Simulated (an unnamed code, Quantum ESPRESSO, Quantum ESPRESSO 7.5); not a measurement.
**Work function of Ca(111), 5 layers, one monolayer of Zn on hcp sites**

How much energy does it take to lift an electron out of Ca(111), 5 layers, one monolayer of Zn on hcp sites, and how far do the settings matter?

Calculated with Quantum ESPRESSO 7.5; plane-wave DFT, PBE, GBRV ultrasoft pseudopotentials (geometry and cross-check by the unnamed code with PAW datasets; geometry under PBE).

## (1) Starting point

The cell holds 6 atoms: 5 Ca and 1 Zn. Cell: a = 3.946 Å, b = 3.946 Å, c = 31.886 Å, α = 90.0°, β = 90.0°, γ = 60.0°. It derives from Ca. Vacuum lies along c.

## (2) Geometry from the unnamed code

The geometry comes first, from a plane-wave PAW code, so that the later runs on this slab share one structure.

The input, input.yaml:

```yaml
crystal:
  lattice:
    - [3.945655839, 0.0, 0.0]
    - [1.9728279195, 3.4170381912, 0.0]
    - [0.0, 0.0, 31.8864580083]
  atoms:
    - { symbol: Ca, position: [0.6666666667, 0.6666666667, 0.2602985881] }
    - { symbol: Ca, position: [0.0, 0.0, 0.3613325287] }
    - { symbol: Ca, position: [0.3333333333, 0.3333333333, 0.4623664692] }
    - { symbol: Ca, position: [0.6666666667, 0.6666666667, 0.5634004097] }
    - { symbol: Ca, position: [0.0, 0.0, 0.6644343502] }
    - { symbol: Zn, position: [0.6666666667, 0.6666666667, 0.724685556] }
kpoints:
  mp_grid: { grid: [6, 6, 1] }
hamiltonian:
  xc: pbe
scf:
  occupations: { method: fermi_dirac, width: 0.1 }
  convergence: { dr2_threshold: 1.0e-08 }
efield:
  axis: 3
  dipole_correction: true
  ramp_position: 0.97
  ramp_width: 0.04
relax:
  f_tol: 0.01
  constraints: [{ sites: [0, 1, 2] }]
output:
  write_potential: true
  write_density: true
  volumetric_format: npy
```

Command:

```console
$ dft run input.yaml --threads 4 --pin off --max-ram 8192MiB --backend cpu --events-out ev --progress --plain --runs-dir out
```

Numbers of over 12 decimals in the logs are rounded to 6 here.

The log of the run:

```text
Engine: dft, aarch64-unknown-linux-gnu
Pseudopotentials: kind: paw
Pseudopotential: Ca, paw, valence charge 10, recommended cutoff 420 eV (normal), Ca.paw
Pseudopotential: Zn, paw, valence charge 12, recommended cutoff 420 eV (normal), Zn.paw
Functional definition: PBE
  parameter kappa = 0.804
  parameter beta = 0.066725
  exchange = pbe_x(kappa = kappa, mu = beta*pi^2/3)
  correlation = pbe_c(beta = beta)
Crystal: 6 atoms, lattice volume = 429.908 Å³
Basis set: ecut = 420 eV, 8519 PW (Γ), exchange–correlation on 54×54×432 points (8 copies of the dense FFT grid, shifted against one another)
Bands: 38, of which v1, the nominal top of the filled ones, is band 31 counted from 1 (30 counted from 0)
Symmetry: 6 space group operations
Space group: P3m1 (ITA 156), of the structure as read, at distance tolerance 7.5e-5 Å
k-points: 7 of 36 (time reversal used)
Non-local potential: Ca, projectors of the file, l = 0: 3, l = 1: 2, l = 2: 2
Non-local potential: Zn, projectors of the file, l = 0: 2, l = 1: 2, l = 2: 3, l = 3: 1
PAW form: soft (Blöchl's): semilocal exchange-correlation on the pseudo side does not see the compensation charge
PAW one-centre angular grid: Ca, 110 points (default); XC on 64 Gauss nodes
PAW one-centre angular grid: Zn, 590 points (default); XC on 64 Gauss nodes
Initial density: superposition of atomic densities (neutral atoms: chi_scale 0, normalization atom), corrected by the library's trained network
Initial wavefunctions: pseudopotential atomic-orbital guess
Functional: x = pbe(κ = 0.804, μ = 0.219515), c = pbe(β = 0.066725)
SCF iter   1: F=—  HF=-12402.449903 eV  |F-HF|=—  |Δ(HF+E_count)|=         —  Δρ=3.77e-3  dr2=5.31e0  ethr=1.77e-3  p=-0.026 e·Å  D=-1.09e-2 V/Å  ΔV_dip=0.35 eV  dr2_dipole=1.83e0  V_vac-E_F(+/−)=3.23/2.89 eV  ⟨swp⟩=13.9  Hψ=1533  notcnv=0
efield: sawtooth ramp at fractional position 0.9700 (set: `efield.ramp_position`, or a place that a band, a saddle search or an elastic batch's reference lends), width 0.0400; the density the first Hamiltonian is built on has a dipole p = -0.026 e·Å; the dipole correction subtracts the counter field D = -1.09e-2 V/Å, which shifts the + side's vacuum level by +0.35 eV against the − side's; the planar-averaged density in the ramp window peaks in size at 2.2e-5 e/Å³
preconditioner: auto → LDOS  [metal: Δε(μ)=0.008 eV  Ē_g=5.097 eV  σ=0.100 eV  W_gap=0.02  n_scr=62 (ndim 8)  ℏωp=8.4 eV  f_vac=0.407  D(μ)=8.02/eV (n_scr^D=18)  β→1.0]
SCF iter   2: F=—  HF=-12402.349166 eV  |F-HF|=—  |Δ(HF+E_count)|=   1.01e-1  Δρ=1.12e-3  dr2=2.06e-2  ethr=1.77e-3  p=-0.047 e·Å  D=-1.96e-2 V/Å  ΔV_dip=0.63 eV  dr2_dipole=4.42e-3  V_vac-E_F(+/−)=3.61/2.98 eV  ⟨swp⟩=2.0  Hψ=330  notcnv=0
SCF iter   3: F=—  HF=-12402.349869 eV  |F-HF|=—  |Δ(HF+E_count)|=   7.02e-4  Δρ=9.03e-4  dr2=1.64e-2  ethr=3.32e-5  p=-0.047 e·Å  D=-1.97e-2 V/Å  ΔV_dip=0.63 eV  dr2_dipole=1.15e-3  V_vac-E_F(+/−)=3.61/2.99 eV  ⟨swp⟩=2.0  Hψ=471  notcnv=0
SCF iter   4: F=—  HF=-12402.348910 eV  |F-HF|=—  |Δ(HF+E_count)|=   9.59e-4  Δρ=4.94e-4  dr2=9.82e-4  ethr=2.65e-5  p=-0.048 e·Å  D=-2.00e-2 V/Å  ΔV_dip=0.64 eV  dr2_dipole=1.38e-4  V_vac-E_F(+/−)=3.64/3.00 eV  ⟨swp⟩=2.3  Hψ=420  notcnv=0
SCF iter   5: F=—  HF=-12402.348696 eV  |F-HF|=—  |Δ(HF+E_count)|=   2.14e-4  Δρ=2.70e-4  dr2=2.54e-4  ethr=1.58e-6  p=-0.048 e·Å  D=-2.01e-2 V/Å  ΔV_dip=0.64 eV  dr2_dipole=8.48e-6  V_vac-E_F(+/−)=3.64/3.00 eV  ⟨swp⟩=2.0  Hψ=356  notcnv=0
SCF iter   6: F=—  HF=-12402.348610 eV  |F-HF|=—  |Δ(HF+E_count)|=   8.60e-5  Δρ=6.65e-5  dr2=2.46e-5  ethr=4.10e-7  p=-0.048 e·Å  D=-2.01e-2 V/Å  ΔV_dip=0.64 eV  dr2_dipole=1.60e-7  V_vac-E_F(+/−)=3.64/3.00 eV  ⟨swp⟩=2.0  Hψ=348  notcnv=0
SCF iter   7: F=—  HF=-12402.348601 eV  |F-HF|=—  |Δ(HF+E_count)|=   9.20e-6  Δρ=1.51e-5  dr2=2.02e-6  ethr=3.97e-8  p=-0.048 e·Å  D=-2.01e-2 V/Å  ΔV_dip=0.64 eV  dr2_dipole=2.82e-7  V_vac-E_F(+/−)=3.65/3.01 eV  ⟨swp⟩=2.3  Hψ=371  notcnv=0
SCF iter   8: F=—  HF=-12402.348798 eV  |F-HF|=—  |Δ(HF+E_count)|=   1.97e-4  Δρ=3.36e-6  dr2=1.46e-7  ethr=3.26e-9  p=-0.048 e·Å  D=-2.01e-2 V/Å  ΔV_dip=0.64 eV  dr2_dipole=9.97e-9  V_vac-E_F(+/−)=3.65/3.01 eV  ⟨swp⟩=2.3  Hψ=465  notcnv=0
SCF iter   9: F=—  HF=-12402.348798 eV  |F-HF|=—  |Δ(HF+E_count)|=   9.87e-8  Δρ=8.64e-7  dr2=1.62e-8  ethr=2.35e-10  p=-0.048 e·Å  D=-2.01e-2 V/Å  ΔV_dip=0.64 eV  dr2_dipole=8.54e-11  V_vac-E_F(+/−)=3.65/3.01 eV  ⟨swp⟩=2.1  Hψ=339  notcnv=0
SCF iter  10: F=-12402.348798 eV  HF=-12402.348798 eV  |F-HF|=1.50e-9  |Δ(HF+E_count)|=   3.07e-9  Δρ=3.80e-7  dr2=2.70e-9  ethr=1.61e-11  p=-0.048 e·Å  D=-2.01e-2 V/Å  ΔV_dip=0.64 eV  dr2_dipole=7.49e-11  V_vac-E_F(+/−)=3.65/3.01 eV  ⟨swp⟩=9.3  Hψ=1775  notcnv=0
SCF 1 converged in 10 iterations: F = -12402.348798 eV  dr2 = 2.70e-9
  greatest PAW one-centre occupation: 0.996 electrons in one spin orbital (limit 2), on the Ca atom at site 0 (counted from 0), in its partial waves of l = 0
relax step   1: F+E_penalty+E_count = -12402.34879801 eV  Δ(F+E_penalty+E_count) = +0.000e0 eV  max|allowed force component| = 4.016e-1 eV/Å  Δτ_max = 0.0000 Å  (10 SCF iters, accepted)
Initial density: handed on by an earlier stage of this run
Initial wavefunctions: those handed on with the density
iter 1 solved again at ethr=5.18e-4 eV; its pass at ethr=3.10e-3 eV (dr2=3.21e-1 eV) is discarded
SCF iter   1: F=—  HF=-12402.383628 eV  |F-HF|=—  |Δ(HF+E_count)|=         —  Δρ=1.18e-3  dr2=2.08e-1  ethr=5.18e-4  p=-0.048 e·Å  D=-2.01e-2 V/Å  ΔV_dip=0.64 eV  dr2_dipole=9.08e-2  V_vac-E_F(+/−)=3.64/3.00 eV  ⟨swp⟩=1.0  Hψ=901  notcnv=0
efield: sawtooth ramp at fractional position 0.9700 (set: `efield.ramp_position`, or a place that a band, a saddle search or an elastic batch's reference lends), width 0.0400; the density the first Hamiltonian is built on has a dipole p = -0.048 e·Å; the dipole correction subtracts the counter field D = -2.01e-2 V/Å, which shifts the + side's vacuum level by +0.64 eV against the − side's; the planar-averaged density in the ramp window peaks in size at 3.4e-6 e/Å³
eigensolver tolerance schedule: the retry pair's looser diagonalisation over-reported the residual by 0.55 of it (diagonalisation noise at 0.12 of the residual, at the tolerance the schedule requests for it); recorded, not acted on — ethr = c·dr2/N_el stays at c = 1.0e-1
preconditioner: auto → LDOS  [metal: Δε(μ)=0.020 eV  Ē_g=4.899 eV  σ=0.100 eV  W_gap=0.05  n_scr=62 (ndim 8)  ℏωp=8.4 eV  f_vac=0.406  D(μ)=8.06/eV (n_scr^D=24)  β→1.0]
[...]
SCF iter   5: F=—  HF=-12402.385457 eV  |F-HF|=—  |Δ(HF+E_count)|=   1.28e-5  Δρ=4.87e-5  dr2=9.66e-5  ethr=3.30e-6  p=-0.042 e·Å  D=-1.79e-2 V/Å  ΔV_dip=0.57 eV  dr2_dipole=5.90e-5  V_vac-E_F(+/−)=3.57/3.00 eV  ⟨swp⟩=1.1  Hψ=275  notcnv=0
SCF iter   6: F=—  HF=-12402.385427 eV  |F-HF|=—  |Δ(HF+E_count)|=   2.95e-5  Δρ=1.84e-5  dr2=1.14e-4  ethr=1.56e-7  p=-0.042 e·Å  D=-1.79e-2 V/Å  ΔV_dip=0.57 eV  dr2_dipole=8.36e-5  V_vac-E_F(+/−)=3.57/3.00 eV  ⟨swp⟩=1.1  Hψ=267  notcnv=0
SCF iter   7: F=—  HF=-12402.385424 eV  |F-HF|=—  |Δ(HF+E_count)|=   3.55e-6  Δρ=7.45e-6  dr2=1.51e-5  ethr=1.56e-7  p=-0.042 e·Å  D=-1.79e-2 V/Å  ΔV_dip=0.57 eV  dr2_dipole=1.05e-5  V_vac-E_F(+/−)=3.57/3.00 eV  ⟨swp⟩=1.0  Hψ=266  notcnv=0
SCF iter   8: F=—  HF=-12402.385422 eV  |F-HF|=—  |Δ(HF+E_count)|=   1.60e-6  Δρ=2.79e-6  dr2=2.21e-6  ethr=2.43e-8  p=-0.042 e·Å  D=-1.79e-2 V/Å  ΔV_dip=0.57 eV  dr2_dipole=1.61e-6  V_vac-E_F(+/−)=3.57/3.00 eV  ⟨swp⟩=1.0  Hψ=266  notcnv=0
SCF iter   9: F=—  HF=-12402.385629 eV  |F-HF|=—  |Δ(HF+E_count)|=   2.07e-4  Δρ=9.26e-7  dr2=2.96e-7  ethr=3.57e-9  p=-0.042 e·Å  D=-1.79e-2 V/Å  ΔV_dip=0.57 eV  dr2_dipole=2.26e-7  V_vac-E_F(+/−)=3.57/3.00 eV  ⟨swp⟩=1.1  Hψ=267  notcnv=0
SCF iter  10: F=-12402.385629 eV  HF=-12402.385629 eV  |F-HF|=9.80e-9  |Δ(HF+E_count)|=   1.35e-9  Δρ=2.41e-7  dr2=5.91e-9  ethr=1.61e-11  p=-0.042 e·Å  D=-1.79e-2 V/Å  ΔV_dip=0.57 eV  dr2_dipole=4.13e-9  V_vac-E_F(+/−)=3.57/3.00 eV  ⟨swp⟩=8.4  Hψ=1893  notcnv=0
SCF 3 converged in 10 iterations: F = -12402.385629 eV  dr2 = 5.91e-9
relax step   3: F+E_penalty+E_count = -12402.38562901 eV  Δ(F+E_penalty+E_count) = -7.553e-3 eV  max|allowed force component| = 2.414e-2 eV/Å  Δτ_max = 0.0433 Å  (10 SCF iters, accepted)
SCF iter   1: F=—  HF=-12402.385644 eV  |F-HF|=—  |Δ(HF+E_count)|=         —  Δρ=1.32e-4  dr2=2.47e-3  ethr=1.56e-4  p=-0.042 e·Å  D=-1.79e-2 V/Å  ΔV_dip=0.57 eV  dr2_dipole=1.54e-3  V_vac-E_F(+/−)=3.57/3.00 eV  ⟨swp⟩=2.0  Hψ=414  notcnv=0
efield: sawtooth ramp at fractional position 0.9700 (set: `efield.ramp_position`, or a place that a band, a saddle search or an elastic batch's reference lends), width 0.0400; the density the first Hamiltonian is built on has a dipole p = -0.042 e·Å; the dipole correction subtracts the counter field D = -1.79e-2 V/Å, which shifts the + side's vacuum level by +0.57 eV against the − side's; the planar-averaged density in the ramp window peaks in size at 1.7e-6 e/Å³
preconditioner: auto → LDOS  [metal: Δε(μ)=0.027 eV  Ē_g=4.890 eV  σ=0.100 eV  W_gap=0.07  n_scr=62 (ndim 8)  ℏωp=8.4 eV  f_vac=0.404  D(μ)=8.04/eV (n_scr^D=24)  β→1.0]
SCF iter   2: F=—  HF=-12402.385640 eV  |F-HF|=—  |Δ(HF+E_count)|=   3.79e-6  Δρ=1.28e-4  dr2=6.01e-5  ethr=3.98e-6  p=-0.042 e·Å  D=-1.77e-2 V/Å  ΔV_dip=0.56 eV  dr2_dipole=4.29e-6  V_vac-E_F(+/−)=3.57/3.00 eV  ⟨swp⟩=1.1  Hψ=323  notcnv=0
SCF iter   3: F=—  HF=-12402.385606 eV  |F-HF|=—  |Δ(HF+E_count)|=   3.41e-5  Δρ=9.54e-5  dr2=3.66e-5  ethr=9.69e-8  p=-0.042 e·Å  D=-1.77e-2 V/Å  ΔV_dip=0.56 eV  dr2_dipole=9.21e-6  V_vac-E_F(+/−)=3.57/3.00 eV  ⟨swp⟩=2.0  Hψ=380  notcnv=0
SCF iter   4: F=—  HF=-12402.385595 eV  |F-HF|=—  |Δ(HF+E_count)|=   1.08e-5  Δρ=1.28e-5  dr2=1.03e-6  ethr=5.90e-8  p=-0.042 e·Å  D=-1.77e-2 V/Å  ΔV_dip=0.56 eV  dr2_dipole=1.67e-8  V_vac-E_F(+/−)=3.57/3.00 eV  ⟨swp⟩=2.0  Hψ=308  notcnv=0
SCF iter   5: F=—  HF=-12402.385799 eV  |F-HF|=—  |Δ(HF+E_count)|=   2.04e-4  Δρ=5.23e-6  dr2=1.71e-7  ethr=1.65e-9  p=-0.042 e·Å  D=-1.77e-2 V/Å  ΔV_dip=0.56 eV  dr2_dipole=7.13e-9  V_vac-E_F(+/−)=3.57/3.00 eV  ⟨swp⟩=2.0  Hψ=373  notcnv=0
SCF iter   6: F=—  HF=-12402.385799 eV  |F-HF|=—  |Δ(HF+E_count)|=   6.79e-8  Δρ=1.36e-6  dr2=1.09e-8  ethr=2.76e-10  p=-0.042 e·Å  D=-1.77e-2 V/Å  ΔV_dip=0.56 eV  dr2_dipole=8.21e-12  V_vac-E_F(+/−)=3.57/3.00 eV  ⟨swp⟩=2.0  Hψ=386  notcnv=0
SCF iter   7: F=-12402.385799 eV  HF=-12402.385799 eV  |F-HF|=2.57e-9  |Δ(HF+E_count)|=   7.07e-9  Δρ=3.37e-7  dr2=2.50e-9  ethr=1.61e-11  p=-0.042 e·Å  D=-1.77e-2 V/Å  ΔV_dip=0.56 eV  dr2_dipole=1.40e-9  V_vac-E_F(+/−)=3.57/3.00 eV  ⟨swp⟩=8.7  Hψ=1748  notcnv=0
SCF 4 converged in 7 iterations: F = -12402.385799 eV  dr2 = 2.50e-9
relax step   4: F+E_penalty+E_count = -12402.38579939 eV  Δ(F+E_penalty+E_count) = -1.704e-4 eV  max|allowed force component| = 1.064e-3 eV/Å  Δτ_max = 0.0118 Å  (7 SCF iters, accepted)
NSCF: frozen V_eff on 7 k-points
the band table was solved once a step of the walk had ended and its energy, with any forces and stress, was formed, with the checks that follow a solve (1303 applications of the Hamiltonian). They found nothing against the state; the energy, forces and stress were not computed again (output.eigenvalues in the input reference)
WARN: The output density's exchange-correlation potential varies sharply where the density is thin. Do not read a vacuum level from v_tot or v_xc, or from such a field of the output density. On a cell that repeats whose density bears no net charge and no dipole along the vacuum's axis use v_es (v_loc + v_h of the components); under efield.dipole_correction with no amplitude use v_es + v_field, which holds any externa [...]
SCF converged after 7 iterations
Free energy (F): -12402.385799 eV
Harris-Foulkes:  -12402.385799 eV  (|F-HF|=2.57e-9)
Internal energy: -12402.130139 eV  (E = F + TS)
E sigma→0 (E₀):  -12402.257969 eV
Entropy (-TS):   -0.255660 eV (-42.610 meV/atom)
Fermi energy:    1.326366 eV
Dipole field:    D = -0.017753 V/Å  (p = -0.042179 e·Å, saw-weighted, corrected)
Work function:   Φ+ = 3.5705 eV   Φ− = 3.0044 eV
Levels:          The Fermi level and band energies are counted from a zero that moves with the ramp; work functions are not
--- Per-component energies (eV) ---
  E_band       = -1122.674187
  E_kinetic    = 1505.910852
  E_local      = -31650.408976  (includes V_loc(G=0)·N_el)
  E_nonlocal   = 929.997939
  E_hartree    = 14851.041094
  E_xc         = -814.314120
  E_vxc        = -895.396403  (∫ρ·V_xc dr)
  E_paw        = -6116.837265  (= ΣΔE_a)
  E_vpaw       = -715.668651  (= ΣTr[D̂ρ^β])
  E_aug_tail   = -0.000388  (compensation charges beyond the density's cutoff)
  E_efield     = 0.000374  (sawtooth field / dipole correction)
  E_vefield    = 0.808312  (∫n·V_field dr)
  E_ewald      = 8892.480351
  E_smearing   = -0.255660  (= −TS)
  E_closure    = 0.000000  (closes the sum)
  Σ components = -12402.385799   (vs F -12402.385799, Δ=0.00e0)
--- Forces (eV/Å), atoms counted from 1 ---
  atom   1  Ca     0.00000000     0.00000000     0.08586371
  atom   2  Ca     0.00000000     0.00000000    -0.03883778
  atom   3  Ca     0.00000000     0.00000000    -0.04780932
  atom   4  Ca    -0.00000000     0.00000000    -0.00009763
  atom   5  Ca     0.00000000    -0.00000000     0.00106448
  atom   6  Zn     0.00000000     0.00000000    -0.00017561
  max |Σ_I F_I| component: 7.86e-6 eV/Å
--- Band table (eV; the first three rows and the last of 7) ---
  k-point 0: bands = [... 27 lower, -2.0829, -1.3892, -0.5857, 0.1584, 1.3433, 1.8784, 2.3652, 2.8847, ... 3 higher]
  k-point 1: bands = [... 27 lower, -1.6978, -1.0232, -0.2345, 0.5217, 1.4493, 1.9816, 2.4081, 2.8033, ... 3 higher]
  k-point 2: bands = [... 27 lower, -0.6533, -0.0673, 0.6172, 1.3004, 1.5860, 1.8173, 1.9628, 2.1320, ... 3 higher]
  k-point 6: bands = [... 27 lower, 1.1375, 1.1862, 1.2148, 1.3159, 1.4079, 1.4775, 1.5589, 1.7289, ... 3 higher]
--- Relaxed structure (4 steps of the walk, 4 accepted, 0 SCFs on fresh bases) ---
  F+E_penalty+E_count = -12402.38579939 eV   max|allowed force component| = 1.064e-3 eV/Å
  atoms:
    - { symbol: Ca, position: [0.666667, 0.666667, 0.260299] }
    - { symbol: Ca, position: [-2.15876699225489e-17, -2.1587669922548894e-17, 0.361333] }
    - { symbol: Ca, position: [0.333333, 0.333333, 0.462366] }
    - { symbol: Ca, position: [0.666667, 0.666667, 0.561904] }
    - { symbol: Ca, position: [-2.15876699225489e-17, -2.158766992254889e-17, 0.661306] }
    - { symbol: Zn, position: [0.666667, 0.666667, 0.727874] }
```

Run time: 12 s. Hardware: 4 threads of Arm Neoverse V1, shared host; peak memory 0.73 GiB; 43 s of CPU time.

Relaxation path:

| step | energy less that of the first step (eV) | largest force component (eV/Å) |
| --- | --- | --- |
| 1 | 0.0000 | 0.4016 |
| 2 | -0.0293 | 0.1768 |
| 3 | -0.0368 | 0.0241 |
| 4 | -0.0370 | 0.0011 |

Forces are held to the 6 operations that the run works with; a distortion that breaks them can't arise in this run.

The atoms that moved most (Å):

| atom | dx | dy | dz | length |
| --- | --- | --- | --- | --- |
| Zn6 | 0.000 | 0.000 | 0.102 | 0.102 |
| Ca5 | 0.000 | 0.000 | -0.100 | 0.100 |
| Ca4 | 0.000 | 0.000 | -0.048 | 0.048 |

The relaxation lowers the energy by 6 meV an atom. Held were the atoms numbered 1, 2 and 3; the forces quoted are those on the free ones.

Read from the output:

* free energy: -12402.3858 eV
* energy at zero smearing: -12402.2580 eV
* smearing term TS: 0.2557 eV
* Fermi energy: 1.326 eV
* symmetry operations: 6
* work function of the upper face: 3.570 eV
* work function of the lower face: 3.004 eV
* dipole along the normal: -0.04218 e·Å

(Part 1 of 5 ends here.)

[Logs are printed without paths, hosts, clocks, repeated set-up lines and the standing remarks that a program may print on its own settings, such as how far it seeks lower states.]

[Hosts, paths, dates, database ids (printed as entryN), source tags and the programs' standing remarks are cut or masked in the printed files.]

[Maps of the electrostatic potential energy from the unnamed code leave out the sawtooth potential of an applied field or a dipole correction, so their vacuum need not be flat; planar profiles and work functions include it.]
